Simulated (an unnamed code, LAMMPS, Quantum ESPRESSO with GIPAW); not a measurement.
# Melt-quench, DFT and GIPAW on a model lanthanum aluminosilicate glass, part 2 of 3

LAMMPS, the unnamed code and Quantum ESPRESSO with GIPAW; PBE.

So far. Step 1 (Making the glass): After the quench: divalent ions replaced, three for two, by La3.

### Step 3. Electric field gradients

Quadrupolar couplings follow from the ground-state density, with its shape near the nuclei restored by PAW, so they come from a single point.

This step: DFT, PBE, plane waves, PAW, scalar-relativistic, field gradients; PAW set soft_1, on the relaxed atoms.

The input, input.yaml:

```yaml
crystal:
  lattice:
    - [7.27512086, 0.55420549, -0.05505128]
    - [0.55420549, 8.44842684, 0.82450566]
    - [-0.05505128, 0.82450566, 7.96373972]
  atoms:
    - { symbol: Si, position: [0.64900236, 0.32114215, 0.75186391] }
    - { symbol: Si, position: [0.25145422, 0.75866066, 0.29675995] }
[... 24 atom lines left out ...]
    - { symbol: O, position: [0.32307818, 0.39588055, 0.45995465] }
    - { symbol: O, position: [0.83169635, 0.18670401, 0.2645609] }
    - { symbol: O, position: [0.58216651, 0.18642109, 0.64851413] }
    - { symbol: O, position: [0.22007723, 1.05834734, 0.62314308] }
    - { symbol: O, position: [0.46120543, 0.01580947, 1.03461627] }
    - { symbol: O, position: [0.75304398, 0.79934466, 0.56470144] }
  symmetry: { detect: false }
kpoints:
  mp_grid: { grid: [2, 2, 2] }
scf:
  occupations: { method: fixed }
hamiltonian:
  xc: pbe
  pseudopotentials: { kind: paw, frozen_core: stored, paw: { folder: soft_1 } }
output:
  forces: true
  stress: true
  efg:
    quadrupole_moments_barn: { La: 0.206, Al: 0.1466, Ca: -0.0408, O: -0.02558 }
  write_density: true
  write_potential: true
  elf: true
  volumetric_format: npy
```

On the command line:

```console
$ dft run input.yaml --threads 4 --pin off --max-ram 14336MiB --backend cpu --events-out ev --progress --plain --runs-dir out
```

The program printed:

```text
[... set-up, SCF cycles and energies left out ...]
--- PAW observables at the nuclei: V_zz in 10²¹ V/m², potentials from the cell's mean, atoms counted from 1 ---
  atom   1  Si V_zz =    +1.482839   η = 0.8173   by run symmetry: not_imposed
            electrostatic potential = -1357.822621 V   contact ρ = none
  atom   2  Si V_zz =    +1.849429   η = 0.5410   by run symmetry: not_imposed
            electrostatic potential = -1357.585337 V   contact ρ = none
  atom   3  Si V_zz =    -3.364378   η = 0.4064   by run symmetry: not_imposed
            electrostatic potential = -1357.985241 V   contact ρ = none
  atom   4  Si V_zz =    +3.388977   η = 0.3429   by run symmetry: not_imposed
            electrostatic potential = -1357.789727 V   contact ρ = none
  atom   5  Si V_zz =    +1.462546   η = 0.7916   by run symmetry: not_imposed
            electrostatic potential = -1357.757801 V   contact ρ = none
  atom   6  La V_zz =   +13.327167   η = 0.8397   by run symmetry: not_imposed   C_q = +66.3834 MHz
            electrostatic potential = -9872.120735 V   contact ρ = none
  atom   7  La V_zz =   +17.992550   η = 0.4486   by run symmetry: not_imposed   C_q = +89.6219 MHz
            electrostatic potential = -9871.887175 V   contact ρ = none
  atom   8  La V_zz =   +19.816747   η = 0.6334   by run symmetry: not_imposed   C_q = +98.7084 MHz
            electrostatic potential = -9872.510421 V   contact ρ = none
  atom   9  La V_zz =   +21.524844   η = 0.6013   by run symmetry: not_imposed   C_q = +107.2165 MHz
            electrostatic potential = -9871.998609 V   contact ρ = none
  atom  10  Al V_zz =    +3.195704   η = 0.4046   by run symmetry: not_imposed   C_q = +11.3280 MHz
            electrostatic potential = -1228.972729 V   contact ρ = none
  atom  11  Al V_zz =    -2.664238   η = 0.9176   by run symmetry: not_imposed   C_q = -9.4441 MHz
            electrostatic potential = -1229.285098 V   contact ρ = none
  atom  12  Ca V_zz =    -2.404206   η = 0.3821   by run symmetry: not_imposed   C_q = +2.3718 MHz
            electrostatic potential = -2215.479589 V   contact ρ = none
  atom  13  O  V_zz =    +3.866598   η = 0.2186   by run symmetry: not_imposed   C_q = -2.3916 MHz
            electrostatic potential = -622.671005 V   contact ρ = none
  atom  14  O  V_zz =    +5.215638   η = 0.2576   by run symmetry: not_imposed   C_q = -3.2260 MHz
            electrostatic potential = -623.065096 V   contact ρ = none
  atom  15  O  V_zz =    +5.176343   η = 0.6389   by run symmetry: not_imposed   C_q = -3.2017 MHz
            electrostatic potential = -621.922335 V   contact ρ = none
  atom  16  O  V_zz =    +5.209582   η = 0.3312   by run symmetry: not_imposed   C_q = -3.2222 MHz
            electrostatic potential = -622.569823 V   contact ρ = none
  atom  17  O  V_zz =   +10.886573   η = 0.0310   by run symmetry: not_imposed   C_q = -6.7336 MHz
            electrostatic potential = -621.544667 V   contact ρ = none
  atom  18  O  V_zz =    +4.912964   η = 0.9020   by run symmetry: not_imposed   C_q = -3.0388 MHz
            electrostatic potential = -623.077675 V   contact ρ = none
  atom  19  O  V_zz =    +7.109924   η = 0.4504   by run symmetry: not_imposed   C_q = -4.3976 MHz
            electrostatic potential = -621.910192 V   contact ρ = none
  atom  20  O  V_zz =    +4.775270   η = 0.3847   by run symmetry: not_imposed   C_q = -2.9536 MHz
            electrostatic potential = -622.227712 V   contact ρ = none
  atom  21  O  V_zz =    -3.524603   η = 0.7861   by run symmetry: not_imposed   C_q = +2.1800 MHz
            electrostatic potential = -622.742606 V   contact ρ = none
  atom  22  O  V_zz =    +4.836372   η = 0.3304   by run symmetry: not_imposed   C_q = -2.9914 MHz
            electrostatic potential = -622.501051 V   contact ρ = none
  atom  23  O  V_zz =    +7.792597   η = 0.5953   by run symmetry: not_imposed   C_q = -4.8199 MHz
            electrostatic potential = -621.951450 V   contact ρ = none
  atom  24  O  V_zz =    +7.956425   η = 0.7098   by run symmetry: not_imposed   C_q = -4.9212 MHz
            electrostatic potential = -621.611419 V   contact ρ = none
  atom  25  O  V_zz =    +9.620768   η = 0.2213   by run symmetry: not_imposed   C_q = -5.9507 MHz
            electrostatic potential = -621.633084 V   contact ρ = none
  atom  26  O  V_zz =    +1.479156   η = 0.9599   by run symmetry: not_imposed   C_q = -0.9149 MHz
            electrostatic potential = -622.801319 V   contact ρ = none
  atom  27  O  V_zz =    -5.556339   η = 0.7367   by run symmetry: not_imposed   C_q = +3.4367 MHz
            electrostatic potential = -622.324935 V   contact ρ = none
  atom  28  O  V_zz =    +3.629182   η = 0.3900   by run symmetry: not_imposed   C_q = -2.2447 MHz
            electrostatic potential = -622.241422 V   contact ρ = none
  atom  29  O  V_zz =    +6.105004   η = 0.4122   by run symmetry: not_imposed   C_q = -3.7761 MHz
            electrostatic potential = -621.975102 V   contact ρ = none
  atom  30  O  V_zz =    +2.902204   η = 0.1959   by run symmetry: not_imposed   C_q = -1.7951 MHz
            electrostatic potential = -623.110072 V   contact ρ = none
  atom  31  O  V_zz =    +3.520945   η = 0.3596   by run symmetry: not_imposed   C_q = -2.1778 MHz
            electrostatic potential = -623.174244 V   contact ρ = none
  atom  32  O  V_zz =    +5.859224   η = 0.6336   by run symmetry: not_imposed   C_q = -3.6241 MHz
            electrostatic potential = -622.890438 V   contact ρ = none
--- Band table (eV; the first three rows and the last of 8) ---
[...]
```

Elapsed: 18 s, on 4 threads of Arm Neoverse V2, shared host; peak memory 1.7 GiB.

The largest coupling is 107.2 MHz, on La9 (La[7]).

### Step 4. Ground state in pw.x

The magnetic response is built on the occupied wave functions of its own program, converged tightly since errors pass straight into the currents. One k-point at (¼, ¼, ¼) stands for the zone, which converges faster than Γ at the same cost.

A patched development version of Quantum ESPRESSO. The PAW files were made with ld1.x from the pslibrary 1.0.0 recipes, with GIPAW reconstruction switched on.

The input, scf.in:

```
&control
  calculation = 'scf'
  prefix = 'x'
  outdir = './tmp/'
  pseudo_dir = './'
/
&system
  ibrav = 0
  nat = 32
  ntyp = 5
  ecutwfc = 75
  ecutrho = 540
  nbnd = 100
  nosym = .true.
/
&electrons
  conv_thr = 1.0d-09
  mixing_beta = 0.7
  electron_maxstep = 100
/
ATOMIC_SPECIES
  Si 28.085 Si.pbe-n-kjpaw_psl.1.0.0-gipaw.UPF
  La 138.905 La.pbe-spfn-kjpaw_psl.1.0.0-gipaw.UPF
  Al 26.982 Al.pbe-n-kjpaw_psl.1.0.0-gipaw.UPF
  Ca 40.078 Ca.pbe-spn-kjpaw_psl.1.0.0-gipaw.UPF
  O 15.999 O.pbe-n-kjpaw_psl.1.0.0-gipaw.UPF
CELL_PARAMETERS angstrom
  7.27512086 0.55420549 -0.05505128
  0.55420549 8.44842684 0.82450566
  -0.05505128 0.82450566 7.96373972
ATOMIC_POSITIONS crystal
  Si 0.64900236 0.32114215 0.75186391
  Si 0.25145422 0.75866066 0.29675995
  Si 0.11862440 0.48198427 0.50358772
  Si 0.57393601 0.70158982 0.59793269
  Si 0.95547868 0.33626026 0.23305031
  La 0.90698571 0.04890676 0.59075636
  La 0.77022407 0.03157562 1.05451209
  La 0.88832561 0.62120211 0.84585799
  La 0.50488114 0.42303129 0.17923084
  Al 0.30764383 0.09882153 0.17440800
  Al 0.38032732 0.17821427 0.52642065
  Ca 0.29675270 0.88109778 0.88462597
  O 0.85645953 0.22084121 0.81341906
  O 0.09733681 0.49369057 0.69884079
  O 0.15747925 0.94809537 0.22819297
  O 0.54869355 0.33339421 0.93061618
  O 0.42020782 0.74718453 0.43928280
  O 0.51391469 0.71577389 0.78964019
  O 0.15060555 0.29136081 0.13978325
  O 0.82083857 0.49509053 0.12652468
  O 0.45799926 0.14174668 0.32668339
  O 0.32897618 0.67647795 0.13917131
  O 0.08260817 0.66574155 0.38272421
  O 0.98008015 0.36676977 0.43127521
  O 0.65817778 0.49976312 0.62564330
  O 0.95334795 0.87271120 0.87162370
  O 0.32307818 0.39588055 0.45995465
  O 0.83169635 0.18670401 0.26456090
  O 0.58216651 0.18642109 0.64851413
  O 0.22007723 1.05834734 0.62314308
  O 0.46120543 0.01580947 1.03461627
  O 0.75304398 0.79934466 0.56470144
K_POINTS crystal
  1
  0.25 0.25 0.25 1
```

On the command line:

```console
$ mpirun -np 4 pw.x -in scf.in > scf.out
```

The program printed:

```text
bravais-lattice index     =            0
     lattice parameter (alat)  =      13.7882  a.u.
     unit-cell volume          =    3252.7668 (a.u.)^3
     number of atoms/cell      =           32
     number of atomic types    =            5
     number of electrons       =       200.00
     number of Kohn-Sham states=          100
     kinetic-energy cutoff     =      75.0000  Ry
     charge density cutoff     =     540.0000  Ry
     scf convergence threshold =      1.0E-09
     mixing beta               =       0.7000
     number of iterations used =            8  plain     mixing
     Exchange-correlation= SLA-PW-PBX-PBC
                           (   1   4   3   4   0   0   0)
[...]
Si                4.00    28.08500     Si( 1.00)
     La               11.00   138.90500     La( 1.00)
     Al                3.00    26.98200     Al( 1.00)
     Ca               10.00    40.07800     Ca( 1.00)
     O                 6.00    15.99900     O ( 1.00)

     No symmetry found
[...]
number of k points=     1
[...]
Dense  grid:   689153 G-vectors     FFT dimensions: ( 108, 120, 120)

     Smooth grid:   285447 G-vectors     FFT dimensions: (  80,  90,  90)

     Check: negative core charge=   -0.000001

     Initial potential from superposition of free atoms

     starting charge     199.8687, renormalised to     200.0000
     Starting wfcs are  196 randomized atomic wfcs

     Self-consistent Calculation

     iteration #  1     ecut=    75.00 Ry     beta= 0.70
     Davidson diagonalization with overlap
     ethr =  1.00E-02,  avg # of iterations =  2.0

     total energy              =   -3110.21113187 Ry
     estimated scf accuracy    <      10.86197967 Ry

     iteration #  2     ecut=    75.00 Ry     beta= 0.70
     Davidson diagonalization with overlap
     ethr =  5.43E-03,  avg # of iterations =  6.0

     total energy              =   -3114.68585411 Ry
     estimated scf accuracy    <      10.37064803 Ry

     iteration #  3     ecut=    75.00 Ry     beta= 0.70
     Davidson diagonalization with overlap
     ethr =  5.19E-03,  avg # of iterations =  2.0

     total energy              =   -3113.87756004 Ry
     estimated scf accuracy    <       2.66388863 Ry

     iteration #  4     ecut=    75.00 Ry     beta= 0.70
     Davidson diagonalization with overlap
     ethr =  1.33E-03,  avg # of iterations =  7.0

     total energy              =   -3116.92903855 Ry
     estimated scf accuracy    <       2.59967070 Ry

     iteration #  5     ecut=    75.00 Ry     beta= 0.70
     Davidson diagonalization with overlap
     ethr =  1.30E-03,  avg # of iterations =  1.0

     total energy              =   -3116.11231359 Ry
     estimated scf accuracy    <       2.05231473 Ry

     iteration #  6     ecut=    75.00 Ry     beta= 0.70
     Davidson diagonalization with overlap
     ethr =  1.03E-03,  avg # of iterations =  2.0

     total energy              =   -3115.83363584 Ry
     estimated scf accuracy    <       0.53706247 Ry

[...]
c_bands:  4 eigenvalues not converged
[...]
total energy              =   -3116.49829612 Ry
[...]
iteration # 42     ecut=    75.00 Ry     beta= 0.70
     Davidson diagonalization with overlap
     ethr =  9.61E-13,  avg # of iterations =  2.0

     total energy              =   -3116.49829612 Ry
     estimated scf accuracy    <          1.4E-09 Ry

     iteration # 43     ecut=    75.00 Ry     beta= 0.70
     Davidson diagonalization with overlap
     ethr =  7.08E-13,  avg # of iterations =  7.0

     total energy              =   -3116.49829612 Ry
     estimated scf accuracy    <          1.3E-09 Ry

     iteration # 44     ecut=    75.00 Ry     beta= 0.70
     Davidson diagonalization with overlap
     ethr =  6.47E-13,  avg # of iterations =  1.0

     End of self-consistent calculation
     [one-electron energies left out]

!    total energy              =   -3116.49829612 Ry
     total all-electron energy =    -76194.533425 Ry
     estimated scf accuracy    <          9.5E-10 Ry

     The total energy is the sum of the following terms:
     one-electron contribution =    -384.99834210 Ry
     hartree contribution      =     311.18317611 Ry
     xc contribution           =    -492.15913414 Ry
     ewald contribution        =    -717.09609449 Ry
     one-center paw contrib.   =   -1833.42790149 Ry

     convergence has been achieved in  44 iterations
[...]
JOB DONE.
```

[end of part 2 of 3]

[Banner, clock, file and message-heading lines were taken out of the pw.x and gipaw.x logs.]

[Logs are printed without paths, hosts, clocks, repeated set-up lines and the standing remarks that a program may print on its own settings, such as how far it seeks lower states.]

[Hosts, paths, dates, database ids (printed as entryN), source tags and the programs' standing remarks are cut or masked in the printed files.]

[Where a shifted k mesh is named, it is that of the shielding runs; field gradients and relaxations by the unnamed code can have run on the unshifted mesh.]

[This study's Quantum ESPRESSO runs used a patched development version (8.0dev).]
